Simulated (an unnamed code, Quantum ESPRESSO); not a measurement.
# 5 layers of LiF(001) between Ag(100) leads: ballistic transmission, part 2 of 4

How well does the junction conduct in the ballistic limit? It is: 5 layers of LiF(001) between Ag(100) leads.

Quantum ESPRESSO 7.5; plane-wave DFT, PBE, GBRV ultrasoft pseudopotentials; cross-check by the unnamed code with PAW datasets.

So far. Step 2 (SCF with pw.x): The run needed 48 iterations to bring the estimated error under 1e-07 Ry; the largest force on any atom, held or free, is 0.41 eV/Å.

### 3. The open system

Level of this step: transmission by pwcond, lead and junction from one cell; plane-wave DFT, PBE, GBRV ultrasoft pseudopotentials (Quantum ESPRESSO).

prefixt takes both regions from one run: the lead from 0 to bdl, the scattering region from bdl to bds (units of alat). ikind = 1 puts the same lead on both sides. The program's T_tot counts both spins in a run without spin; the tables below give T per spin.

cond.in

```
&inputcond
  outdir = './out'
  prefixt = 'scf'
  tran_file = 'cond.dat'
  bdl = 2.8284271247
  bds = 15.8119299504
  ikind = 1
  ewind = 4.0
  epsproj = 1e-05
  nz1 = 7
  energy0 = 0.4
  denergy = -0.4
/
28
  0.00000000 0.00000000 0.00694444
  0.00000000 0.08333333 0.02777778
  0.00000000 0.16666667 0.02777778
  0.00000000 0.25000000 0.02777778
  0.00000000 0.33333333 0.02777778
  0.00000000 0.41666667 0.02777778
  0.00000000 0.50000000 0.01388889
  0.08333333 0.08333333 0.02777778
  0.08333333 0.16666667 0.05555556
  0.08333333 0.25000000 0.05555556
  0.08333333 0.33333333 0.05555556
  0.08333333 0.41666667 0.05555556
  0.08333333 0.50000000 0.02777778
  0.16666667 0.16666667 0.02777778
  0.16666667 0.25000000 0.05555556
  0.16666667 0.33333333 0.05555556
  0.16666667 0.41666667 0.05555556
  0.16666667 0.50000000 0.02777778
  0.25000000 0.25000000 0.02777778
  0.25000000 0.33333333 0.05555556
  0.25000000 0.41666667 0.05555556
  0.25000000 0.50000000 0.02777778
  0.33333333 0.33333333 0.02777778
  0.33333333 0.41666667 0.05555556
  0.33333333 0.50000000 0.02777778
  0.41666667 0.41666667 0.02777778
  0.41666667 0.50000000 0.02777778
  0.50000000 0.50000000 0.00694444
3
```

Command:

```console
> OMP_NUM_THREADS=1 mpirun -n 4 pwcond.x -in cond.in > cond.out
```

The log of the run:

```text
[banner, memory and clock lines left out]
Program PWCOND v.7.5 starts

          URL

     ./out/scf.save/

     IMPORTANT: XC functional enforced from input :
     Exchange-correlation= PBE
                           (   1   4   3   4   0   0   0)
     Any further DFT definition will be discarded
     Please, verify this is what you really want

     Reading collected, re-writing distributed wavefunctions

===== INPUT FILE containing all the regions =====

     GEOMETRY:

     lattice parameter (alat)  =       5.5454  a.u.
     the volume                =    2696.3780 (a.u.)^3
     the cross section         =      30.7513 (a.u.)^2
     l of the unit cell        =      15.8119 (alat)
     number of atoms/cell      =           27
     number of atomic types    =            3

     crystal axes: (cart. coord. in units of alat)
               a(1) = (  1.0000  0.0000  0.0000 )
               a(2) = (  0.0000  1.0000  0.0000 )
               a(3) = (  0.0000  0.0000 15.8119 )

   Cartesian axes

     site n.     atom                  positions (alat units)
          1        Ag     tau(  1)=(  0.0000  0.0000 15.8119  )
          2        Ag     tau(  2)=(  0.5000  0.5000  0.7071  )
          3        Ag     tau(  3)=(  0.0000  0.0000  1.4142  )
          4        Ag     tau(  4)=(  0.5000  0.5000  2.1213  )
          5        Ag     tau(  5)=(  0.0000  0.0000  2.8284  )
          6        Ag     tau(  6)=(  0.5000  0.5000  3.5355  )
          7        Ag     tau(  7)=(  0.0000  0.0000  4.2426  )
          8        Ag     tau(  8)=(  0.5000  0.5000  4.9497  )
          9        F      tau(  9)=(  0.5000  0.5000  5.8358  )
         10        Li     tau( 10)=(  0.0000  0.0000  5.8358  )
         11        F      tau( 11)=(  0.0000  0.0000  6.5173  )
         12        Li     tau( 12)=(  0.5000  0.5000  6.5173  )
         13        F      tau( 13)=(  0.5000  0.5000  7.1989  )
         14        Li     tau( 14)=(  0.0000  0.0000  7.1989  )
         15        F      tau( 15)=(  0.0000  0.0000  7.8804  )
         16        Li     tau( 16)=(  0.5000  0.5000  7.8804  )
         17        F      tau( 17)=(  0.5000  0.5000  8.5620  )
         18        Li     tau( 18)=(  0.0000  0.0000  8.5620  )
         19        Ag     tau( 19)=(  0.5000  0.5000  9.4480  )
         20        Ag     tau( 20)=(  0.0000  0.0000 10.1551  )
         21        Ag     tau( 21)=(  0.5000  0.5000 10.8622  )
         22        Ag     tau( 22)=(  0.0000  0.0000 11.5693  )
         23        Ag     tau( 23)=(  0.5000  0.5000 12.2764  )
         24        Ag     tau( 24)=(  0.0000  0.0000 12.9835  )
         25        Ag     tau( 25)=(  0.5000  0.5000 13.6906  )
         26        Ag     tau( 26)=(  0.0000  0.0000 14.3977  )
         27        Ag     tau( 27)=(  0.5000  0.5000 15.1048  )

     nr1s                      =           24
     nr2s                      =           24
     nr3s                      =          360
     nr1sx                     =           24
     nr2sx                     =           24
     nr3sx                     =          360
     nr1                       =           25
     nr2                       =           25
     nr3                       =          400
     nr1x                      =           25
     nr2x                      =           25
     nr3x                      =          400

 _______________________________
  Radii of nonlocal spheres:

     type       ibeta     ang. mom.          radius (alat units)
       Ag         1         0                    0.3125
       Ag         2         0                    0.3125
       Ag         3         1                    0.3125
       Ag         4         1                    0.3125
       Ag         5         2                    0.3125
       Ag         6         2                    0.3125
       F          1         0                    0.2546
       F          2         0                    0.2546
       F          3         1                    0.2546
       F          4         1                    0.2546
       Li         1         0                    0.3636
       Li         2         0                    0.3636
       Li         3         0                    0.3636
       Li         4         1                    0.3636
       Li         5         1                    0.3636
----- General information -----

--- T calc. with identical leads (ikind=1) ---

     nrx                       =           24
     nry                       =           24
     nz1                       =            7

     energy0               =         4.0E-01
     denergy               =        -4.0E-01
     nenergy               =          3
     ecut2d                =         4.0E+01
     ewind                 =         4.0E+00
     epsproj               =         1.0E-05

     number of k_|| points=   28
                       cryst. coord.
        k(    1) = (   0.0000000   0.0000000), wk =   0.0069444
        k(    2) = (   0.0000000   0.0833333), wk =   0.0277778
        k(    3) = (   0.0000000   0.1666667), wk =   0.0277778
        k(    4) = (   0.0000000   0.2500000), wk =   0.0277778
        k(    5) = (   0.0000000   0.3333333), wk =   0.0277778
        k(    6) = (   0.0000000   0.4166667), wk =   0.0277778
        k(    7) = (   0.0000000   0.5000000), wk =   0.0138889
        k(    8) = (   0.0833333   0.0833333), wk =   0.0277778
        k(    9) = (   0.0833333   0.1666667), wk =   0.0555556
        k(   10) = (   0.0833333   0.2500000), wk =   0.0555556
        k(   11) = (   0.0833333   0.3333333), wk =   0.0555556
        k(   12) = (   0.0833333   0.4166667), wk =   0.0555556
        k(   13) = (   0.0833333   0.5000000), wk =   0.0277778
        k(   14) = (   0.1666667   0.1666667), wk =   0.0277778
        k(   15) = (   0.1666667   0.2500000), wk =   0.0555556
        k(   16) = (   0.1666667   0.3333333), wk =   0.0555556
        k(   17) = (   0.1666667   0.4166667), wk =   0.0555556
        k(   18) = (   0.1666667   0.5000000), wk =   0.0277778
        k(   19) = (   0.2500000   0.2500000), wk =   0.0277778
        k(   20) = (   0.2500000   0.3333333), wk =   0.0555556
        k(   21) = (   0.2500000   0.4166667), wk =   0.0555556
        k(   22) = (   0.2500000   0.5000000), wk =   0.0277778
        k(   23) = (   0.3333333   0.3333333), wk =   0.0277778
        k(   24) = (   0.3333333   0.4166667), wk =   0.0555556
        k(   25) = (   0.3333333   0.5000000), wk =   0.0277778
        k(   26) = (   0.4166667   0.4166667), wk =   0.0277778
        k(   27) = (   0.4166667   0.5000000), wk =   0.0277778
        k(   28) = (   0.5000000   0.5000000), wk =   0.0069444
----- Information about left/right lead -----

[...]
282        1       6        2        4   taunew( 282)=(  0.5000  0.5000 10.8622)
      283        1       6        2        5   taunew( 283)=(  0.5000  0.5000 10.8622)
      284        1       1        0        1   taunew( 284)=(  0.0000  0.0000 11.5693)
      285        1       2        0        1   taunew( 285)=(  0.0000  0.0000 11.5693)
      286        1       3        1        1   taunew( 286)=(  0.0000  0.0000 11.5693)
      287        1       3        1        2   taunew( 287)=(  0.0000  0.0000 11.5693)
      288        1       3        1        3   taunew( 288)=(  0.0000  0.0000 11.5693)
      289        1       4        1        1   taunew( 289)=(  0.0000  0.0000 11.5693)
      290        1       4        1        2   taunew( 290)=(  0.0000  0.0000 11.5693)
      291        1       4        1        3   taunew( 291)=(  0.0000  0.0000 11.5693)
      292        1       5        2        1   taunew( 292)=(  0.0000  0.0000 11.5693)
      293        1       5        2        2   taunew( 293)=(  0.0000  0.0000 11.5693)
      294        1       5        2        3   taunew( 294)=(  0.0000  0.0000 11.5693)
      295        1       5        2        4   taunew( 295)=(  0.0000  0.0000 11.5693)
      296        1       5        2        5   taunew( 296)=(  0.0000  0.0000 11.5693)
      297        1       6        2        1   taunew( 297)=(  0.0000  0.0000 11.5693)
      298        1       6        2        2   taunew( 298)=(  0.0000  0.0000 11.5693)
      299        1       6        2        3   taunew( 299)=(  0.0000  0.0000 11.5693)
      300        1       6        2        4   taunew( 300)=(  0.0000  0.0000 11.5693)
      301        1       6        2        5   taunew( 301)=(  0.0000  0.0000 11.5693)
      302        1       1        0        1   taunew( 302)=(  0.5000  0.5000 12.2764)
      303        1       2        0        1   taunew( 303)=(  0.5000  0.5000 12.2764)
      304        1       3        1        1   taunew( 304)=(  0.5000  0.5000 12.2764)
      305        1       3        1        2   taunew( 305)=(  0.5000  0.5000 12.2764)
      306        1       3        1        3   taunew( 306)=(  0.5000  0.5000 12.2764)
      307        1       4        1        1   taunew( 307)=(  0.5000  0.5000 12.2764)
      308        1       4        1        2   taunew( 308)=(  0.5000  0.5000 12.2764)
      309        1       4        1        3   taunew( 309)=(  0.5000  0.5000 12.2764)
      310        1       5        2        1   taunew( 310)=(  0.5000  0.5000 12.2764)
      311        1       5        2        2   taunew( 311)=(  0.5000  0.5000 12.2764)
      312        1       5        2        3   taunew( 312)=(  0.5000  0.5000 12.2764)
      313        1       5        2        4   taunew( 313)=(  0.5000  0.5000 12.2764)
      314        1       5        2        5   taunew( 314)=(  0.5000  0.5000 12.2764)
      315        1       6        2        1   taunew( 315)=(  0.5000  0.5000 12.2764)
      316        1       6        2        2   taunew( 316)=(  0.5000  0.5000 12.2764)
      317        1       6        2        3   taunew( 317)=(  0.5000  0.5000 12.2764)
      318        1       6        2        4   taunew( 318)=(  0.5000  0.5000 12.2764)
      319        1       6        2        5   taunew( 319)=(  0.5000  0.5000 12.2764)
      320        1       1        0        1   taunew( 320)=(  0.0000  0.0000 12.9835)
      321        1       2        0        1   taunew( 321)=(  0.0000  0.0000 12.9835)
      322        1       3        1        1   taunew( 322)=(  0.0000  0.0000 12.9835)
      323        1       3        1        2   taunew( 323)=(  0.0000  0.0000 12.9835)
      324        1       3        1        3   taunew( 324)=(  0.0000  0.0000 12.9835)
      325        1       4        1        1   taunew( 325)=(  0.0000  0.0000 12.9835)
      326        1       4        1        2   taunew( 326)=(  0.0000  0.0000 12.9835)
      327        1       4        1        3   taunew( 327)=(  0.0000  0.0000 12.9835)
      328        1       5        2        1   taunew( 328)=(  0.0000  0.0000 12.9835)
      329        1       5        2        2   taunew( 329)=(  0.0000  0.0000 12.9835)
      330        1       5        2        3   taunew( 330)=(  0.0000  0.0000 12.9835)
      331        1       5        2        4   taunew( 331)=(  0.0000  0.0000 12.9835)
      332        1       5        2        5   taunew( 332)=(  0.0000  0.0000 12.9835)
      333        1       6        2        1   taunew( 333)=(  0.0000  0.0000 12.9835)
      334        1       6        2        2   taunew( 334)=(  0.0000  0.0000 12.9835)
      335        1       6        2        3   taunew( 335)=(  0.0000  0.0000 12.9835)
      336        1       6        2        4   taunew( 336)=(  0.0000  0.0000 12.9835)
      337        1       6        2        5   taunew( 337)=(  0.0000  0.0000 12.9835)
 ngper, shell number =           97          16
 ngper, n2d =           97          69
---  E-Ef =    0.4000000  k =    0.0000000   0.0000000
---  ie =          1  ik =          1
 Nchannels of the left tip =            1
 Right moving states:
   k1(2pi/a)   k2(2pi/a)   E-Ef (eV)
  -0.2937470  -0.0000048   0.4000000
 Left moving states:
   k1(2pi/a)   k2(2pi/a)   E-Ef (eV)
   0.2937470  -0.0000048   0.4000000

 to transmit
 Band j to band i transmissions and reflections:
    j         i     |T_ij|^2    |R_ij|^2

    1 -->     1     0.00000     1.00000
   Total T_j, R_j =    0.00000  1.00000

E-Ef(ev), T(x2 spins) =    0.4000000   0.0000028
---  E-Ef =    0.0000000  k =    0.0000000   0.0000000
---  ie =          2  ik =          1
 Nchannels of the left tip =            1
 Right moving states:
   k1(2pi/a)   k2(2pi/a)   E-Ef (eV)
  -0.3531604  -0.0000049   0.0000000
 Left moving states:
   k1(2pi/a)   k2(2pi/a)   E-Ef (eV)
   0.3531604  -0.0000049   0.0000000

 to transmit
 Band j to band i transmissions and reflections:
    j         i     |T_ij|^2    |R_ij|^2

    1 -->     1     0.00000     1.00000
   Total T_j, R_j =    0.00000  1.00000

E-Ef(ev), T(x2 spins) =    0.0000000   0.0000014
---  E-Ef =   -0.4000000  k =    0.0000000   0.0000000
---  ie =          3  ik =          1
 Nchannels of the left tip =            1
 Right moving states:
   k1(2pi/a)   k2(2pi/a)   E-Ef (eV)
  -0.4113517  -0.0000050  -0.4000000
 Left moving states:
   k1(2pi/a)   k2(2pi/a)   E-Ef (eV)
   0.4113518  -0.0000050  -0.4000000

 to transmit
 Band j to band i transmissions and reflections:
    j         i     |T_ij|^2    |R_ij|^2

    1 -->     1     0.00000     1.00000
   Total T_j, R_j =    0.00000  1.00000

E-Ef(ev), T(x2 spins) =   -0.4000000   0.0000008
 ngper, shell number =           97          54
 ngper, n2d =           97          70
[... further energies and points left out ...]
---  E-Ef =    0.4000000  k =    0.5000000   0.5000000
---  ie =          1  ik =         28
 Nchannels of the left tip =            0
 Right moving states:
   k1(2pi/a)   k2(2pi/a)   E-Ef (eV)
 Left moving states:
   k1(2pi/a)   k2(2pi/a)   E-Ef (eV)

 to transmit
          E-Ef(ev), T =    0.4000000   0.0000000
---  E-Ef =    0.0000000  k =    0.5000000   0.5000000
---  ie =          2  ik =         28
 Nchannels of the left tip =            0
 Right moving states:
   k1(2pi/a)   k2(2pi/a)   E-Ef (eV)
 Left moving states:
   k1(2pi/a)   k2(2pi/a)   E-Ef (eV)

 to transmit
          E-Ef(ev), T =    0.0000000   0.0000000
---  E-Ef =   -0.4000000  k =    0.5000000   0.5000000
---  ie =          3  ik =         28
 Nchannels of the left tip =            0
 Right moving states:
   k1(2pi/a)   k2(2pi/a)   E-Ef (eV)
 Left moving states:
   k1(2pi/a)   k2(2pi/a)   E-Ef (eV)

 to transmit
          E-Ef(ev), T =   -0.4000000   0.0000000
   T_tot     0.40000      0.23260E-06
   T_tot     0.00000      0.23653E-06
   T_tot    -0.40000      0.19702E-06

Note: The following floating-point exceptions are signalling: IEEE_UNDERFLOW_FLAG IEEE_DENORMAL
Note: The following floating-point exceptions are signalling: IEEE_UNDERFLOW_FLAG IEEE_DENORMAL
Note: The following floating-point exceptions are signalling: IEEE_UNDERFLOW_FLAG IEEE_DENORMAL
Note: The following floating-point exceptions are signalling: IEEE_UNDERFLOW_FLAG IEEE_DENORMAL
```

Read from the output:

* lead channels at the Fermi level, one spin: 0.9236
* transmission at the Fermi level, one spin: 1.18e-7
* conductance: 1.18e-7 G₀

Per spin; mean over the k mesh across the current. Table of open channels, zone mean by energy, zero at the Fermi level:

```
energy (eV)  open channels, zone mean
     -0.400                     0.896
      0.000                     0.924
      0.400                     0.951
```

Per spin; mean over the k mesh across the current. The transmission, zone mean by energy, zero at the Fermi level:

```
energy (eV)  transmission, zone mean
     -0.400                   9.9e-8
      0.000                   1.2e-7
      0.400                   1.2e-7
```

At 0.000 eV; k in fractions of b1, b2. Transmission by k point:

```
     k1       k2    weight        t  channels
      0        0  0.006944  7.00e-7         1
      0  0.08333   0.02778  5.00e-8         1
      0   0.1667   0.02778  2.00e-7         1
      0     0.25   0.02778        0         1
      0   0.3333   0.02778  5.00e-7         1
      0   0.4167   0.02778  4.00e-7         1
      0      0.5   0.01389        0         0
0.08333  0.08333   0.02778        0         1
0.08333   0.1667   0.05556  1.50e-7         1
0.08333     0.25   0.05556        0         1
0.08333   0.3333   0.05556  4.00e-7         1
0.08333   0.4167   0.05556  2.50e-7         1
0.08333      0.5   0.02778  6.00e-7         2
 0.1667   0.1667   0.02778        0         1
 0.1667     0.25   0.05556  5.00e-8         1
 0.1667   0.3333   0.05556  2.00e-7         1
 0.1667   0.4167   0.05556  5.00e-8         1
 0.1667      0.5   0.02778  5.00e-8         2
   0.25     0.25   0.02778  1.00e-7         1
   0.25   0.3333   0.05556  5.00e-8         1
   0.25   0.4167   0.05556        0         1
   0.25      0.5   0.02778        0         0
 0.3333   0.3333   0.02778        0         1
 0.3333   0.4167   0.05556        0         1
 0.3333      0.5   0.02778        0         0
 0.4167   0.4167   0.02778        0         0
 0.4167      0.5   0.02778        0         0
    0.5      0.5  0.006944        0         0
```

At no point does T exceed the number of channels.

[end of part 2 of 4]

[Logs are printed without paths, hosts, clocks, repeated set-up lines and the standing remarks that a program may print on its own settings, such as how far it seeks lower states.]

[Hosts, paths, dates, database ids (printed as entryN), source tags and the programs' standing remarks are cut or masked in the printed files.]

[Maps of the electrostatic potential energy from the unnamed code leave out the sawtooth potential of an applied field or a dipole correction, so their vacuum need not be flat; planar profiles and work functions include it.]
